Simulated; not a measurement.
## Scatterers in a linear Se chain

Wanted: T(E), conductance and thermopower of the chain with each of a few defects.

Calculated with an electronic-structure code; DFT LDA, plane waves, PAW; relaxation of a chain's period, in the first sound run; inputs show where later runs differ.

**1. Set-up**

The cell holds 1 atom: 1 Se. Cell: a = 7.500 Å, b = 7.500 Å, c = 2.232 Å, α = 90.0°, β = 90.0°, γ = 90.0°. Vacuum lies along a and b. The structure's axis is c.

**2. The relaxed wire**

Band widths follow the bond lengths, so the chain is relaxed first. The atoms and the third cell vector are free; the box across stays fixed as vacuum. Moments are seeded so that a magnetic state can form if it lies lower. A Fermi-Dirac smearing is set since the result may be a metal. The pressure printed is a third of the stress's trace over the whole box, vacuum included; only the stress along the axis is relaxed.

input.yaml

```yaml
crystal:
  lattice:
    - [7.5, 0.0, 0.0]
    - [0.0, 7.5, 0.0]
    - [0.0, 0.0, 2.232]
  atoms:
    - { symbol: Se, position: [0.5, 0.5, 0.0], spin: 0.3 }
magnetization:
  spin_polarized: true
kpoints:
  mp_grid: { grid: [1, 1, 36] }
scf:
  occupations: { method: fermi_dirac, width: 0.05 }
hamiltonian:
  xc: lda
relax:
  cell: { fix: [a, b, alpha, beta, gamma] }
  max_steps: 60
```

On the command line:

```sh
> dft run input.yaml --threads 4 --pin off --max-ram 8192MiB --backend cpu --events-out ev --progress --plain --runs-dir out
```

Numbers of over 12 decimals in the logs are rounded to 6 here.

The log of the run:

```text
Engine: dft, aarch64-unknown-linux-gnu
Pseudopotentials: kind: paw
Pseudopotential: Se, paw, valence charge 16, recommended cutoff 420 eV (normal), Se.paw
Functional definition: SPW92
  exchange = slater_x
  correlation = pw_c
Crystal: 1 atoms, lattice volume = 125.550 Å³
Basis set: ecut = 420 eV, 2463 PW (Γ)
Bands: 13, of which v1, the nominal top of the filled ones, is band 8 counted from 1 (7 counted from 0)
Symmetry: 16 space group operations
Space group: P4/mmm (ITA 123), of the structure as read, at distance tolerance 5.0e-5 Å
Magnetic group: BNS 123.339 (UNI 999), of the structure as read, at distance tolerance 5.0e-5 Å
k-points: 19 of 36
Non-local potential: Se, projectors of the file, l = 0: 2, l = 1: 2, l = 2: 3, l = 3: 1
PAW form: soft (Blöchl's): semilocal exchange-correlation on the pseudo side does not see the compensation charge
PAW frozen core: Se, regenerated for the run's functional, and the local potential with it (the file was generated under x = pbe(κ = 0.804, μ = 0.219515), c = pbe(β = 0.066725))
PAW one-centre angular grid: Se, 590 points (default); XC on 64 Gauss nodes
Initial density: superposition of atomic densities (neutral atoms: chi_scale 0, normalization atom)
Starting moments: Σ|m| = 0.3 μB on 1 of 1 site
Initial wavefunctions: pseudopotential atomic-orbital guess
Functional: x = slater, c = lda
iter 1 solved again at ethr=1.95e-4 eV; its pass at ethr=3.10e-3 eV (dr2=3.12e-2 eV) is discarded
SCF iter   1: F=—  HF=-5382.329963 eV  |F-HF|=—  |Δ(HF+E_count)|=         —  Δρ=1.11e-2 (↑1.11e-2 ↓1.05e-2)  dr2=3.13e-2  dr2_m=1.29e-1  M=0.037 μB ∫|m|=0.038 μB  β_m=0.30  ethr=1.95e-4  ⟨swp⟩=1.1  Hψ=3866  notcnv=0
preconditioner: auto → Resta (q_TF=auto, 1.935 Å⁻¹)  ε∞=1.4  [insulator: Δε(μ)=0.350 eV  Ē_g=11.419 eV  σ=0.050 eV  W_gap=0.58  n_scr=20 (ndim 8)  ℏωp=7.4 eV  f_vac=0.711  D(μ)=0.72/eV (n_scr^D=4)  ε∞_Penn≈1.4  vacuum switching on, ρ_ref=9.5e-3 e/Å³]
spin=Collinear: Resta preconditioning applied to the charge; magnetization (m = ρ↑ − ρ↓) channel mixes plain (no charge-response kernel on spin).
SCF iter   2: F=—  HF=-5382.329884 eV  |F-HF|=—  |Δ(HF+E_count)|=   7.95e-5  Δρ=7.77e-3 (↑7.77e-3 ↓7.32e-3)  dr2=1.16e-2  dr2_m=6.34e-2  M=0.031 μB ∫|m|=0.032 μB  β_m=0.30  ethr=1.95e-4  ⟨swp⟩=2.2  Hψ=644  notcnv=0
SCF iter   3: F=—  HF=-5382.330763 eV  |F-HF|=—  |Δ(HF+E_count)|=   8.79e-4  Δρ=5.31e-3 (↑5.31e-3 ↓5.14e-3)  dr2=3.01e-4  dr2_m=3.13e-2  M=0.025 μB ∫|m|=0.026 μB  β_m=0.30  ethr=7.27e-5  ⟨swp⟩=2.0  Hψ=784  notcnv=0
SCF iter   4: F=—  HF=-5382.332659 eV  |F-HF|=—  |Δ(HF+E_count)|=   1.90e-3  Δρ=3.69e-3 (↑3.64e-3 ↓3.69e-3)  dr2=2.10e-5  dr2_m=1.54e-2  M=0.021 μB ∫|m|=0.021 μB  β_m=0.30  ethr=1.88e-6  ⟨swp⟩=2.0  Hψ=884  notcnv=0
SCF iter   5: F=—  HF=-5382.333631 eV  |F-HF|=—  |Δ(HF+E_count)|=   9.72e-4  Δρ=2.60e-3 (↑2.56e-3 ↓2.60e-3)  dr2=3.98e-6  dr2_m=7.64e-3  M=0.017 μB ∫|m|=0.017 μB  β_m=0.30  ethr=1.31e-7  ⟨swp⟩=1.8  Hψ=663  notcnv=0
SCF iter   6: F=—  HF=-5382.334133 eV  |F-HF|=—  |Δ(HF+E_count)|=   5.02e-4  Δρ=1.82e-3 (↑1.81e-3 ↓1.82e-3)  dr2=1.36e-7  dr2_m=3.79e-3  M=0.014 μB ∫|m|=0.014 μB  β_m=0.30  ethr=2.49e-8  ⟨swp⟩=2.0  Hψ=802  notcnv=0
SCF iter   7: F=—  HF=-5382.334399 eV  |F-HF|=—  |Δ(HF+E_count)|=   2.67e-4  Δρ=1.28e-3 (↑1.28e-3 ↓1.28e-3)  dr2=2.74e-8  dr2_m=1.88e-3  M=0.011 μB ∫|m|=0.011 μB  β_m=0.30  ethr=6.25e-10  ⟨swp⟩=4.9  Hψ=1557  notcnv=0
Mixer restart at iter 7: flushing history
spin-set hold released at iteration 7 (site moments contracting): the magnetisation degrees of freedom join the quasi-Newton model from the next iteration; the mixer history was flushed
SCF iter   8: F=—  HF=-5382.334543 eV  |F-HF|=—  |Δ(HF+E_count)|=   1.44e-4  Δρ=9.03e-4 (↑9.03e-4 ↓9.03e-4)  dr2=1.52e-8  dr2_m=9.39e-4  M=0.009 μB ∫|m|=0.009 μB  β_m=0.65  ethr=1.71e-10  ⟨swp⟩=4.7  Hψ=1470  notcnv=0
SCF iter   9: F=—  HF=-5382.334721 eV  |F-HF|=—  |Δ(HF+E_count)|=   1.78e-4  Δρ=6.01e-5 (↑6.01e-5 ↓5.97e-5)  dr2=2.52e-9  dr2_m=4.13e-6  M=0.002 μB ∫|m|=0.002 μB  β_m=0.82  ethr=9.53e-11  ⟨swp⟩=5.4  Hψ=1709  notcnv=0
SCF iter  10: F=—  HF=-5382.334725 eV  |F-HF|=—  |Δ(HF+E_count)|=   4.51e-6  Δρ=2.72e-5 (↑2.70e-5 ↓2.72e-5)  dr2=8.20e-10  dr2_m=8.43e-7  M=0.001 μB ∫|m|=0.001 μB  β_m=0.91  ethr=1.58e-11  ⟨swp⟩=4.7  Hψ=1504  notcnv=0
SCF iter  11: F=—  HF=-5382.334726 eV  |F-HF|=—  |Δ(HF+E_count)|=   1.30e-6  Δρ=2.47e-6 (↑2.47e-6 ↓1.96e-6)  dr2=3.71e-9  dr2_m=5.11e-9  M=0.000 μB ∫|m|=0.000 μB  β_m=0.86  ethr=5.12e-12  ⟨swp⟩=4.6  Hψ=1445  notcnv=0
SCF iter  12: F=—  HF=-5382.334726 eV  |F-HF|=—  |Δ(HF+E_count)|=  7.20e-10  Δρ=7.43e-7 (↑5.67e-7 ↓7.43e-7)  dr2=4.82e-10  dr2_m=4.22e-10  M=0.000 μB ∫|m|=0.000 μB  β_m=0.79  ethr=5.12e-12  ⟨swp⟩=3.3  Hψ=1279  notcnv=0
SCF iter  13: F=-5382.334726 eV  HF=-5382.334726 eV  |F-HF|=5.00e-11  |Δ(HF+E_count)|=  4.37e-10  Δρ=1.15e-7 (↑9.16e-8 ↓1.15e-7)  dr2=1.38e-11  dr2_m=1.02e-11  M=0.000 μB ∫|m|=0.000 μB  ethr=3.01e-12  ⟨swp⟩=3.0  Hψ=1188  notcnv=0
WARN: the starting moments were not kept: the SCF closed with an absolute magnetisation of 4.3e-6 μB, where they sum to 0.3 μB in size (1 site). That is at most 0.1 of that sum. Measured as dr2_m measures the in/out step, that magnetisation stands 4.3e-12 eV from none, at or under the dr2_threshold of 1.0e-7 eV: it is no larger than a step whose dr2_m would equal this threshold. The system may hold no moment; this SC [...]
SCF 1 converged in 13 iterations: F = -5382.334726 eV  dr2 = 1.38e-11
  greatest PAW one-centre occupation: 1.000 electrons in one spin orbital (limit 2), on the Se atom at site 0 (counted from 0), in its partial waves of l = 2
relax step   1: F+E_penalty+E_count = -5382.33472637 eV  Δ(F+E_penalty+E_count) = +0.000e0 eV  max|allowed force component| = 0.000e0 eV/Å  Δτ_max = 0.0000 Å  P = +1.802 GPa  Ω = 125.550 Å³  fix = [a, b, alpha, beta, gamma]  reactions: a +0.077, b +0.077 GPa  (13 SCF iters, dr2 threshold 1.00e-7 eV, accepted)
Crystal: 1 atoms, lattice volume = 130.428 Å³
Basis set: ecut = 420 eV, 2527 PW (Γ)
Initial density: handed on by an earlier stage of this run
Starting moments: Σ|m| = 0.3 μB on 1 of 1 site; this step starts from the density that it was given
Initial wavefunctions: those handed on with the density
iter 1 solved again at ethr=4.47e-5 eV; its pass at ethr=3.10e-3 eV (dr2=7.16e-3 eV) is discarded
SCF iter   1: F=—  HF=-5382.424663 eV  |F-HF|=—  |Δ(HF+E_count)|=         —  Δρ=1.12e-3 (↑8.62e-4 ↓1.12e-3)  dr2=7.56e-3  dr2_m=1.25e-4  M=-0.002 μB ∫|m|=0.002 μB  β_m=0.30  ethr=4.47e-5  ⟨swp⟩=1.7  Hψ=3524  notcnv=0
[...]
SCF iter   4: F=-5382.423038 eV  HF=-5382.423038 eV  |F-HF|=1.91e-8  |Δ(HF+E_count)|=   1.67e-8  Δρ=4.83e-6 (↑4.83e-6 ↓3.79e-6)  dr2=1.85e-8  dr2_m=1.49e-8  M=-0.000 μB ∫|m|=0.000 μB  β_m=0.69  ethr=6.25e-10  ⟨swp⟩=4.1  Hψ=1506  notcnv=0
iter 5 did not close the SCF: its close was put off for a magnetic moment that had not settled (scf_convergence_deferred on its scf_iter line)
SCF iter   5: F=-5382.423038 eV  HF=-5382.423038 eV  |F-HF|=6.65e-10  |Δ(HF+E_count)|=   2.14e-8  Δρ=7.84e-7 (↑7.84e-7 ↓6.47e-7)  dr2=2.67e-10  dr2_m=5.05e-10  M=-0.000 μB ∫|m|=0.000 μB  β_m=0.75  ethr=1.16e-10  ⟨swp⟩=1.7  Hψ=1507  notcnv=0
iter 6 did not close the SCF: its close was put off for a magnetic moment that had not settled (scf_convergence_deferred on its scf_iter line)
SCF iter   6: F=-5382.423038 eV  HF=-5382.423038 eV  |F-HF|=5.37e-11  |Δ(HF+E_count)|=  7.99e-10  Δρ=2.43e-7 (↑2.43e-7 ↓2.22e-7)  dr2=2.40e-12  dr2_m=6.37e-11  M=-0.000 μB ∫|m|=0.000 μB  β_m=0.88  ethr=1.67e-12  ⟨swp⟩=1.1  Hψ=1297  notcnv=0
SCF iter   7: F=-5382.423038 eV  HF=-5382.423038 eV  |F-HF|=9.09e-13  |Δ(HF+E_count)|=  8.82e-11  Δρ=3.92e-8 (↑3.24e-8 ↓3.92e-8)  dr2=1.83e-13  dr2_m=1.46e-12  M=-0.000 μB ∫|m|=0.000 μB  ethr=1.00e-12  ⟨swp⟩=1.3  Hψ=1227  notcnv=0
the starting moments were not kept: the SCF closed with an absolute magnetisation of 1.7e-6 μB, where they sum to 0.3 μB in size (1 site). That is at most 0.1 of that sum. Measured as dr2_m measures the in/out step, that magnetisation stands 7.2e-13 eV from none, at or under the dr2_threshold of 1.0e-7 eV: it is no larger than a step whose dr2_m would equal this threshold.
SCF 3 converged in 7 iterations: F = -5382.423038 eV  dr2 = 1.83e-13
relax step   3: F+E_penalty+E_count = -5382.42303818 eV  Δ(F+E_penalty+E_count) = -1.990e-3 eV  max|allowed force component| = 0.000e0 eV/Å  Δτ_max = 0.0000 Å  P = +0.101 GPa  Ω = 131.190 Å³  energy of the carried Pulay correction = -2.132e-4 eV  fix = [a, b, alpha, beta, gamma]  reactions: a +0.079, b +0.079 GPa  (7 SCF iters, dr2 threshold 1.00e-7 eV, accepted)
[...]
relax step   4: F+E_penalty+E_count = -5382.42312192 eV  Δ(F+E_penalty+E_count) = -8.374e-5 eV  max|allowed force component| = 0.000e0 eV/Å  Δτ_max = 0.0000 Å  P = +0.055 GPa  Ω = 131.385 Å³  energy of the carried Pulay correction = -2.203e-4 eV  fix = [a, b, alpha, beta, gamma]  reactions: a +0.079, b +0.079 GPa  (6 SCF iters, dr2 threshold 5.20e-8 eV, accepted)
Initial wavefunctions: pseudopotential atomic-orbital guess (no wavefunctions were taken with the density)
iter 1 solved again at ethr=1.39e-7 eV; its pass at ethr=3.10e-3 eV (dr2=2.22e-5 eV) is discarded
SCF iter   1: F=—  HF=-5382.419446 eV  |F-HF|=—  |Δ(HF+E_count)|=         —  Δρ=1.91e-4 (↑1.91e-4 ↓1.91e-4)  dr2=5.24e-6  dr2_m=1.48e-12  M=-0.000 μB ∫|m|=0.000 μB  β_m=0.30  ethr=1.39e-7  ⟨swp⟩=3.2  Hψ=4334  notcnv=0
preconditioner: auto → Resta (q_TF=auto, 1.921 Å⁻¹)  ε∞=1.4  [insulator: Δε(μ)=0.376 eV  Ē_g=12.712 eV  σ=0.050 eV  W_gap=0.75  n_scr=20 (ndim 8)  ℏωp=7.9 eV  f_vac=0.718  D(μ)=0.85/eV (n_scr^D=4)  ε∞_Penn≈1.4  vacuum switching on, ρ_ref=1.2e-2 e/Å³]
spin=Collinear: Resta preconditioning applied to the charge; magnetization (m = ρ↑ − ρ↓) channel mixes plain (no charge-response kernel on spin).
SCF iter   2: F=—  HF=-5382.421123 eV  |F-HF|=—  |Δ(HF+E_count)|=   1.68e-3  Δρ=1.34e-4 (↑1.34e-4 ↓1.34e-4)  dr2=2.10e-6  dr2_m=9.60e-13  M=-0.000 μB ∫|m|=0.000 μB  β_m=0.54  ethr=3.27e-8  ⟨swp⟩=1.8  Hψ=558  notcnv=0
SCF iter   3: F=—  HF=-5382.423136 eV  |F-HF|=—  |Δ(HF+E_count)|=   2.01e-3  Δρ=2.55e-5 (↑2.55e-5 ↓2.55e-5)  dr2=1.18e-7  dr2_m=2.15e-13  M=-0.000 μB ∫|m|=0.000 μB  β_m=0.66  ethr=1.32e-8  ⟨swp⟩=2.7  Hψ=834  notcnv=0
SCF iter   4: F=—  HF=-5382.423321 eV  |F-HF|=—  |Δ(HF+E_count)|=   1.85e-4  Δρ=1.77e-6 (↑1.76e-6 ↓1.77e-6)  dr2=9.31e-9  dr2_m=3.68e-14  M=-0.000 μB ∫|m|=0.000 μB  β_m=0.64  ethr=7.38e-10  ⟨swp⟩=2.4  Hψ=788  notcnv=0
SCF iter   5: F=—  HF=-5382.423323 eV  |F-HF|=—  |Δ(HF+E_count)|=   2.24e-6  Δρ=3.51e-7 (↑3.50e-7 ↓3.51e-7)  dr2=1.10e-9  dr2_m=1.33e-14  M=-0.000 μB ∫|m|=0.000 μB  β_m=0.79  ethr=5.82e-11  ⟨swp⟩=2.2  Hψ=797  notcnv=0
SCF iter   6: F=-5382.423323 eV  HF=-5382.423323 eV  |F-HF|=5.18e-11  |Δ(HF+E_count)|=   5.38e-8  Δρ=2.56e-8 (↑2.56e-8 ↓2.45e-8)  dr2=4.50e-12  dr2_m=1.00e-15  M=-0.000 μB ∫|m|=0.000 μB  ethr=1.00e-12  ⟨swp⟩=4.8  Hψ=1963  notcnv=0
the starting moments were not kept: the SCF closed with an absolute magnetisation of 4.1e-8 μB, where they sum to 0.3 μB in size (1 site). That is at most 0.1 of that sum. Measured as dr2_m measures the in/out step, that magnetisation stands 4.1e-16 eV from none, at or under the dr2_threshold of 1.0e-11 eV: it is no larger than a step whose dr2_m would equal this threshold.
SCF 5 converged in 6 iterations: F = -5382.423323 eV  dr2 = 4.50e-12
relax step   5: F+E_penalty+E_count = -5382.42332346 eV  Δ(F+E_penalty+E_count) = -2.015e-4 eV  max|allowed force component| = 0.000e0 eV/Å  Δτ_max = 0.0000 Å  P = +0.054 GPa  Ω = 131.385 Å³  fix = [a, b, alpha, beta, gamma]  reactions: a +0.079, b +0.079 GPa  stress off target by 4.72e-3 GPa on what of the cell is left free  SCF on the basis re-selected at this cell (its energy is not comparable with the rows above)  (6 SCF iters)
basis re-selected at this cell: Δ(F+E_penalty+E_count) = -2.015e-4 eV, ΔP = -0.001 GPa vs the last step (what re-selecting the basis moved, of the pressure what is left beyond the Pulay correction that the steps carried, after the strain that the cell walked since its last selection, with what the two solves' SCF thresholds leave and, on support functions, any second-order correction that the steps lacked; it is no measure of the basis error at this ecutwfc). The dense FFT grid was sized anew with the basis: this SCF ran on 54×54×16 points, the steps before it on 54×54×15, so part of this shift can come from that change (see relax.cell in the input reference). [rest of the remark cut]
SCF converged after 6 iterations
Magnetization: -0.0000 μB (8.0000 up, 8.0000 down)
Absolute magnetization: 0.0000 μB (∫|ρ↑−ρ↓|, with the PAW one-centre terms)
Spin contamination: 0.0000 ħ² per cell (⟨S²⟩ above its minimum at these occupations)
Per-site moments (μB) at R_I (Å): [(-2.1000210012670574e-8, 0.963488)]
Free energy (F): -5382.423323 eV
Harris-Foulkes:  -5382.423323 eV  (|F-HF|=5.18e-11)
Internal energy: -5382.416817 eV  (E = F + TS)
E sigma→0 (E₀):  -5382.420070 eV
Entropy (-TS):   -0.006507 eV (-6.507 meV/atom)
Fermi energy:    -3.011503 eV
--- Per-component energies (eV) ---
  E_band       = -566.497716
  E_kinetic    = 117.552338
  E_local      = -4937.006945  (includes V_loc(G=0)·N_el)
  E_nonlocal   = -587.889733
  E_hartree    = 2362.669287
  E_xc         = -102.171789
  E_vxc        = -96.606376  (∫ρ·V_xc dr)
  E_paw        = -1827.629182  (= ΣΔE_a)
  E_vpaw       = 212.115198  (= ΣTr[D̂ρ^β])
  E_aug_tail   = -0.000618  (compensation charges beyond the density's cutoff)
  E_ewald      = -410.157536
  E_core_change = 2.217362  (= ΣΔE_core)
  E_smearing   = -0.006507  (= −TS)
  E_closure    = 0.000000  (closes the sum)
  Σ components = -5382.423323   (vs F -5382.423323, Δ=0.00e0)
--- Forces (eV/Å), atoms counted from 1 ---
  atom   1  Se    -0.00000000    -0.00000000     0.00000000
  max |Σ_I F_I| component: 2.78e-28 eV/Å
--- Stress (GPa, compression-positive) ---
        0.079030       0.000000       0.000000
        0.000000       0.079030       0.000000
        0.000000       0.000000       0.004718
  P = ⅓ Tr σ = 0.0543 GPa (0.543 kbar)
--- Relaxed structure (4 steps of the walk, 4 accepted, 1 SCFs on fresh bases) ---
  F+E_penalty+E_count = -5382.42332346 eV   max|allowed force component| = 0.000e0 eV/Å   (the final SCF, on the basis selected at the relaxed cell)
  cell:  # Å, volume = 131.3847 Å³
    - [7.5, 0.0, 0.0]
    - [0.0, 7.5, 0.0]
    - [0.0, 0.0, 2.335728]
  atoms:
    - { symbol: Se, position: [0.500000, 0.500000, 0.0] }
```

Wall time 5.9 s (4 threads of Arm Neoverse V1, shared host); peak memory 0.37 GiB.

Relaxation path:

```csv
step,energy less that of the first step (eV),largest force component (eV/Å),pressure (GPa),volume (Å³)
1,0.0000,0.0000,1.80,125.55
2,-0.0863,0.0000,0.29,130.43
3,-0.0883,0.0000,0.10,131.19
4,-0.0884,0.0000,0.05,131.38
5*,-0.0886,0.0000,0.05,131.38
```

Relaxation steps marked * repeat the geometry before them on a plane-wave basis chosen anew for their cell, so energy and pressure can jump there.

```csv
cell as run,before,after,change
c (Å),2.232,2.336,+4.6 %
```

Final coordinates:

```xyz
1
Lattice="7.5000 0.0000 0.0000 0.0000 7.5000 0.0000 0.0000 0.0000 2.3357" Properties=species:S:1:pos:R:3
Se    3.7500    3.7500    0.0000
```

Numbers from this step:

```
energy at zero smearing    : -5382.4201 eV
cell length along the wire : 2.336 Å
```

The cell's length comes to 2.336 Å with no moment.

**3. The perfect wire**

This step: DFT LDA, plane waves, PAW; channels and complex bands of a perfect chain.

At the relaxed period the Bloch states of the perfect chain are found at each energy: those that move forward count the open channels, and those that decay describe how a disturbance dies away inside the wire itself. An energy step of 0.035 eV is under the 0.039 eV that the program asks for its thermal average at 300 K.

input.yaml

```yaml
crystal:
  lattice:
    - [7.5, 0.0, 0.0]
    - [0.0, 7.5, 0.0]
    - [0.0, 0.0, 2.335727853]
  atoms:
    - { symbol: Se, position: [0.5, 0.5, 0.0] }
kpoints:
  mp_grid: { grid: [1, 1, 35] }
scf:
  occupations: { method: fermi_dirac, width: 0.05 }
hamiltonian:
  xc: lda
output:
  transmission:
    e_range: [-2, 2]
    de: 0.035
    kmesh: [1, 1]
    reduced_basis: true
    leads: [[0, 0]]
```

The log of the run:

```text
[...]
Crystal: 1 atoms, lattice volume = 131.385 Å³
Basis set: ecut = 420 eV, 2535 PW (Γ)
Bands: 12, of which v1, the nominal top of the filled ones, is band 8 counted from 1 (7 counted from 0)
Symmetry: 16 space group operations
[...]
k-points: 18 of 35
[...]
SCF iter   1: F=—  HF=-5382.420880 eV  |F-HF|=—  |Δ(HF+E_count)|=         —  Δρ=3.66e-3  dr2=2.06e-2  ethr=1.77e-3  ⟨swp⟩=5.8  Hψ=1303  notcnv=0
[...]
SCF iter   6: F=-5382.416180 eV  HF=-5382.416180 eV  |F-HF|=6.31e-10  |Δ(HF+E_count)|=  9.84e-10  Δρ=3.14e-7  dr2=1.07e-10  ethr=7.84e-12  ⟨swp⟩=1.3  Hψ=728  notcnv=0
SCF 1 converged in 6 iterations: F = -5382.416180 eV  dr2 = 1.07e-10
[...]
transmission: 3 of 18 steps passed
transmission: 6 of 18 steps passed
[...]
transmission: 18 of 18 steps passed
SCF converged after 6 iterations
Free energy (F): -5382.416180 eV
[...]
Internal energy: -5382.409806 eV  (E = F + TS)
E sigma→0 (E₀):  -5382.412993 eV
Entropy (-TS):   -0.006374 eV (-6.374 meV/atom)
Fermi energy:    -3.082373 eV
[...]
--- Band table (eV; the first three rows and the last of 18) ---
  k-point 0: bands = [... 4 lower, -51.1087, -18.1505, -6.3510, -6.3510, 0.8704, 2.6859, 3.7141, 4.1945]
  k-point 1: bands = [... 4 lower, -51.1086, -18.1290, -6.3300, -6.3300, 0.8919, 2.7082, 3.7363, 4.2163]
  k-point 2: bands = [... 4 lower, -51.1085, -18.0646, -6.2674, -6.2674, 0.9558, 2.7752, 3.8027, 4.2818]
  k-point 17: bands = [... 4 lower, -51.1033, -12.6862, -9.8156, -2.0851, -2.0851, 4.3718, 4.3718, 7.3319]
--- Transmission ---
  basis      : 497 plane waves across, 3 finite elements along
  points     : 1, standing for a mesh of 1 x 1
  filling    : by the input's occupations and mesh, since the crystals that have channels conduct as metals do. If one of these is a semiconductor, that mesh has misplaced its level
  energies   : 115 from -2.000000 to 1.990000 eV about the Fermi level, 0.035000 eV apart; the leads are filled to 0.000000 eV, and channels, transmission and decay are at -0.005000 eV
  crystal 0  : Se1, at the sites [0, 0], period 2.3357 Å: whole cells are its period
    offset         : up to 0.0000 Å between an atom of the period and one for which it stands
    filled         : 4.9 meV over the level at which it is neutral
    channels       : 3.000000e0 a spin
    conductance    : 4.1323e14 S/m² at 300 K; may be off by some 0.0 % by where its bands' edges are placed, 0.0 % from the distance to neutral
```

Wall time 7.3 s (4 threads); peak memory 0.41 GiB.

This step gave:

```yaml
energy_at_zero_smearing: -5382.4130 eV
channels_at_the_energy_nearest_the_fermi_level_one_spin: 3
conductance_of_the_lead_as_this_run_defines_it: 3.000 G₀
band_gap: 0 eV
```

The open channels of the lead, one spin by energy, zero at the Fermi level:

```csv
energy (eV),"open channels of the lead, one spin"
-2.000,3
-1.790,3
-1.615,3
-1.405,3
-1.195,3
-0.985,3
-0.810,3
-0.600,3
-0.390,3
-0.215,3
-0.005,3
0.205,3
0.415,3
0.590,3
0.800,3
1.010,3
1.185,1
1.395,1
1.605,1
1.815,1
```

The slowest values at each energy, most degenerate partners merged, listed up to 1.5 1/Å. Im kz of the slowest decaying states against energy, zero at the Fermi level:

```csv
energy (eV),decay 1 (Å⁻¹),decay 2 (Å⁻¹),decay 3 (Å⁻¹),decay 4 (Å⁻¹)
-2.000,1.26,1.43,-,-
-1.790,1.24,1.41,-,-
-1.615,1.22,1.40,1.50,-
-1.405,1.19,1.38,1.48,-
-1.195,1.17,1.36,1.46,1.49
-0.985,1.15,1.34,1.44,1.47
-0.810,1.13,1.32,1.42,1.46
-0.600,1.10,1.30,1.40,1.44
-0.390,1.08,1.28,1.38,1.42
-0.215,1.05,1.26,1.37,1.40
-0.005,1.03,1.24,1.35,1.38
0.205,0.999,1.21,1.32,1.36
0.415,0.971,1.19,1.30,1.34
0.590,0.947,1.17,1.29,1.33
0.800,0.917,1.15,1.26,1.31
1.010,0.886,1.12,1.24,1.29
1.185,0.113,0.859,1.10,1.22
1.395,0.165,0.826,1.08,1.20
1.605,0.200,0.792,1.05,1.18
1.815,0.227,0.756,1.02,1.15
```

By hand: the program gives 4.1323 × 10^14 S/m² over the cell's cross-section of 56.25 Å² = 5.625 × 10^-19 m², so one cell conducts 2.324 × 10^-4 S. Divided by G0 = 2e²/h = 7.748 × 10^-5 S this is 3.00 G0, a resistance of 4.30 kΩ.

At the computed energy nearest the Fermi level there are 3 channels a spin, and the thermal average gives 3.00 G₀.

(Continued in part 2 of 5.)

[Logs are printed without paths, hosts, clocks, repeated set-up lines and the standing remarks that a program may print on its own settings, such as how far it seeks lower states.]

[Hosts, paths, dates, database ids (printed as entryN), source tags and the programs' standing remarks are cut or masked in the printed files.]
